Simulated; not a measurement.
# PH4Cl: complex band structure, part 3 of 3

Wanted: the relaxed cell of PH4Cl, its band edges and its decay constants. It is built by putting P for N in the H4NCl structure of space group P-43m, with the volume rescaled by atomic radii. The parent structure comes from the Materials Project.

PBE DFT, plane waves, PAW files (the session's first sound run).

So far, gap on path (eV): step 3 (band edges, PBE) 4.61; step 6 (r2SCAN, cutoff 500 eV) 5.10.

The structure was built from a prototype and need not be the compound's stable phase.

### 7. Complex bands at another level, cutoff 500 eV

This step: r2SCAN DFT, plane waves, PAW files; complex bands by layer matching along the plane's normal.

The complex bands at that level, over its own gap, at (0, 0) and (-0.5, -0.5).

Input file input.yaml:

```yaml
crystal:
  lattice:
    - [6.082167263, 0.0, 0.0]
    - [3.041083632, 5.26731136, 0.0]
    - [3.041083632, 1.755770453, 2.483034388]
  atoms:
    - { symbol: H, position: [0.8080488108, 0.1919511892, 0.1919511892] }
    - { symbol: H, position: [0.1919511892, 0.8080488108, 0.1919511892] }
    - { symbol: H, position: [0.8080488108, 0.8080488108, 0.1919511892] }
    - { symbol: H, position: [0.1919511892, 0.1919511892, 0.4241464324] }
    - { symbol: P, position: [0.0, 0.0, 0.0] }
    - { symbol: Cl, position: [0.5, 0.5, 0.5] }
kpoints:
  mp_grid: { grid: [10, 10, 10] }
scf:
  occupations: { method: fixed }
hamiltonian:
  xc: r2scan
output:
  eigenvalues: true
  transmission:
    leads: [[0, 0]]
    kpoints: [[0.0, 0.0], [-0.5, -0.5]]
    e_range: [-1.0, 6.1]
    de: 0.14
```

On the command line:

```console
> dft run input.yaml --threads 2 --pin off --max-ram 4096MiB --backend cpu --events-out ev --progress --plain --runs-dir out
```

Numbers of over 12 decimals in the logs are rounded to 6 here.

Output:

```text
[...]
Crystal: 6 atoms, lattice volume = 79.548 Å³
Basis set: ecut = 500 eV, 2007 PW (Γ), FFT grids on a1−a3, a2−a3, a3, exchange–correlation on 128×128×128 points (64 copies of the dense FFT grid, shifted against one another)
Bands: 14, of which v1, the nominal top of the filled ones, is band 8 counted from 1 (7 counted from 0)
Symmetry: 24 space group operations
[...]
k-points: 56 of 1000 (time reversal used)
[...]
SCF iter   1: F=—  HF=-1908.211472 eV  |F-HF|=—  |Δ(HF+E_count)|=         —  Δρ=7.53e-3  dr2=1.20e-1  dr2_τ=2.75e-2  ethr=1.77e-3  ⟨swp⟩=5.1  Hψ=4464  notcnv=0  defer=165
[...]
SCF iter   7: F=-1908.074262 eV  HF=-1908.074262 eV  |F-HF|=2.67e-8  |Δ(HF+E_count)|=   7.86e-7  Δρ=5.39e-6  dr2=4.29e-8  dr2_τ=6.72e-10  ethr=6.25e-10  ⟨swp⟩=9.7  Hψ=5682  notcnv=0
SCF 1 converged in 7 iterations: F = -1908.074262 eV  dr2 = 4.29e-8
[...]
transmission: 4 of 8 steps passed
transmission: 8 of 8 steps passed
SCF converged after 7 iterations
Free energy (F): -1908.074262 eV
[...]
Internal energy: -1908.074262 eV  (E = F + TS)
E sigma→0 (E₀):  -1908.074262 eV
Fermi energy:    -0.161042 eV
[...]
--- Band table (eV; the first three rows and the last of 56) ---
  k-point 0: bands = [... 4 lower, -4.8754, -0.1610, -0.1610, -0.1610, 5.4851, 6.2594, 6.2594, 7.0035, ... 2 higher]
  k-point 1: bands = [... 4 lower, -4.7664, -0.5122, -0.2252, -0.2252, 5.9262, 6.4150, 6.4150, 7.1184, ... 2 higher]
  k-point 2: bands = [... 4 lower, -4.7518, -0.7892, -0.4284, -0.4284, 6.1888, 6.3368, 6.3368, 7.4219, ... 2 higher]
  k-point 55: bands = [... 4 lower, -4.4810, -0.8385, -0.4410, -0.4116, 5.4605, 6.0238, 6.0480, 6.8418, ... 2 higher]
--- Transmission ---
  basis      : 337 plane waves across, 4 finite elements along
  points     : 2, as listed
[...]
crystal 0  : P1H4Cl1, at the sites [0, 0], period 2.4830 Å: whole cells are its period
[...]
channels       : 0.000000e0 a spin
[...]
slowest decay  : 0.3487 /Å at (0.0000, 0.0000)
```

Wall time 70 s (2 threads of Arm Neoverse V2, shared host); peak memory 0.98 GiB.

This step gave:

| Property | Result |
| --- | --- |
| Fermi energy | -0.1610 eV |
| level to which the leads are filled | 2.550 eV from the Fermi level |
| decay constant at the filling level, zone centre | 0.3487 Å⁻¹ |
| decay constant at the filling level, slowest listed point | 0.3487 Å⁻¹ |

K parallel (0, 0); values up to 1.5 1/Å, a degenerate pair printed once or twice; energies at which all values exceed this have no row. Table of Im kz of the slowest decaying states by energy, zero at the highest filled level on the SCF mesh:

| energy (eV) | decay 1 (Å⁻¹) | decay 2 (Å⁻¹) | decay 3 (Å⁻¹) | decay 4 (Å⁻¹) |
| --- | --- | --- | --- | --- |
| -1.00 | 0.236 | 0.980 | 1.48 | - |
| -0.72 | 0.130 | 0.950 | 1.45 | - |
| -0.30 | 0.177 | 0.894 | 1.41 | - |
| -0.02 | 0.250 | 0.842 | 1.39 | - |
| 0.12 | 0.124 | 0.273 | 0.361 | 0.807 |
| 0.40 | 0.210 | 0.306 | 0.661 | 0.746 |
| 0.68 | 0.256 | 0.328 | 0.728 | 0.755 |
| 1.10 | 0.299 | 0.349 | 0.747 | 0.777 |
| 1.52 | 0.325 | 0.360 | 0.742 | 0.789 |
| 1.80 | 0.336 | 0.364 | 0.734 | 0.792 |
| 2.08 | 0.344 | 0.364 | 0.723 | 0.792 |
| 2.50 | 0.349 | 0.361 | 0.702 | 0.787 |
| 2.92 | 0.347 | 0.352 | 0.676 | 0.776 |
| 3.20 | 0.343 | 0.343 | 0.657 | 0.765 |
| 3.48 | 0.332 | 0.336 | 0.635 | 0.752 |
| 3.90 | 0.309 | 0.321 | 0.599 | 0.728 |
| 4.32 | 0.278 | 0.297 | 0.558 | 0.697 |
| 4.60 | 0.252 | 0.275 | 0.527 | 0.672 |
| 4.88 | 0.218 | 0.247 | 0.492 | 0.643 |
| 5.30 | 0.139 | 0.179 | 0.431 | 0.587 |
| 5.72 | 0.354 | 0.506 | 0.576 | 1.18 |
| 6.00 | 0.285 | 0.423 | 0.505 | 1.15 |

K parallel (-0.5, -0.5); values up to 1.5 1/Å, a degenerate pair printed once or twice; energies at which all values exceed this have no row. The Im kz of the slowest decaying states by energy, zero at the highest filled level on the SCF mesh:

| energy (eV) | decay 1 (Å⁻¹) | decay 2 (Å⁻¹) | decay 3 (Å⁻¹) | decay 4 (Å⁻¹) |
| --- | --- | --- | --- | --- |
| -1.00 | 0.241 | 0.453 | 0.624 | 0.824 |
| -0.72 | 0.0851 | 0.329 | 0.499 | 0.776 |
| -0.44 | 0.104 | 0.110 | 0.149 | 0.714 |
| -0.16 | 0.0771 | 0.134 | 0.213 | 0.442 |
| -0.02 | 0.177 | 0.215 | 0.373 | 0.534 |
| 0.12 | 0.225 | 0.254 | 0.457 | 0.586 |
| 0.40 | 0.281 | 0.300 | 0.554 | 0.643 |
| 0.68 | 0.315 | 0.328 | 0.611 | 0.671 |
| 0.96 | 0.338 | 0.347 | 0.648 | 0.686 |
| 1.24 | 0.354 | 0.360 | 0.673 | 0.693 |
| 1.52 | 0.365 | 0.368 | 0.689 | 0.694 |
| 1.80 | 0.373 | 0.373 | 0.691 | 0.699 |
| 2.08 | 0.375 | 0.377 | 0.684 | 0.704 |
| 2.36 | 0.374 | 0.378 | 0.675 | 0.704 |
| 2.64 | 0.370 | 0.377 | 0.662 | 0.701 |
| 2.92 | 0.364 | 0.374 | 0.647 | 0.693 |
| 3.20 | 0.355 | 0.369 | 0.630 | 0.682 |
| 3.48 | 0.344 | 0.361 | 0.609 | 0.668 |
| 3.76 | 0.329 | 0.351 | 0.585 | 0.649 |
| 4.04 | 0.310 | 0.339 | 0.557 | 0.626 |
| 4.32 | 0.285 | 0.323 | 0.523 | 0.598 |
| 4.60 | 0.248 | 0.305 | 0.480 | 0.562 |
| 4.88 | 0.184 | 0.282 | 0.422 | 0.517 |
| 5.16 | 0.254 | 0.343 | 0.457 | 0.489 |
| 5.44 | 0.218 | 0.252 | 0.369 | 0.426 |
| 5.72 | 0.134 | 0.165 | 0.210 | 0.363 |
| 6.00 | 0.296 | 0.560 | 0.586 | 0.986 |

At the listed wavevectors the last open channel is at -0.02 eV and the next at +5.16 eV on the grid. At +2.50 eV, the grid energy nearest the filling level (the middle of the gap on the SCF mesh), the slowest state at the listed wavevectors decays with κ = 0.349 Å⁻¹, its amplitude falling by e over 2.9 Å; the first such run, plane (111), gave 0.332 Å⁻¹.

### 8. Summary of results

```
band gap                                         : 4.61 eV
least decay constant at mid-gap, normal to (111) : 0.332 Å⁻¹
least decay constant on a mesh, normal to (111)  : 0.332 Å⁻¹
least decay constant, r2SCAN                     : 0.349 Å⁻¹
```

**Reading.** With PBE, the slowest decay at the wavevectors tried is κ = 0.332 Å⁻¹, normal to (111). Through such a film the transmission near mid-gap falls as exp(−2κd), a factor of ten every 3.5 Å. A free electron under a barrier of half the gap would need a mass of 0.18 mₑ to decay at this rate. With r2SCAN the gap goes from 4.61 to 5.10 eV and the decay constant, over the first 2 listed wavevectors, from 0.332 to 0.349 Å⁻¹. The compound is made up by substitution; its stability against other phases and against distortions of the cell's symmetry was not tested. A semilocal functional narrows gaps, so real decay constants are likely larger.

[Logs are printed without paths, hosts, clocks, repeated set-up lines and the standing remarks that a program may print on its own settings, such as how far it seeks lower states.]

[Hosts, paths, dates, database ids (printed as entryN), source tags and the programs' standing remarks are cut or masked in the printed files.]

[New means built here by substitution; the compound itself may be known and measured.]
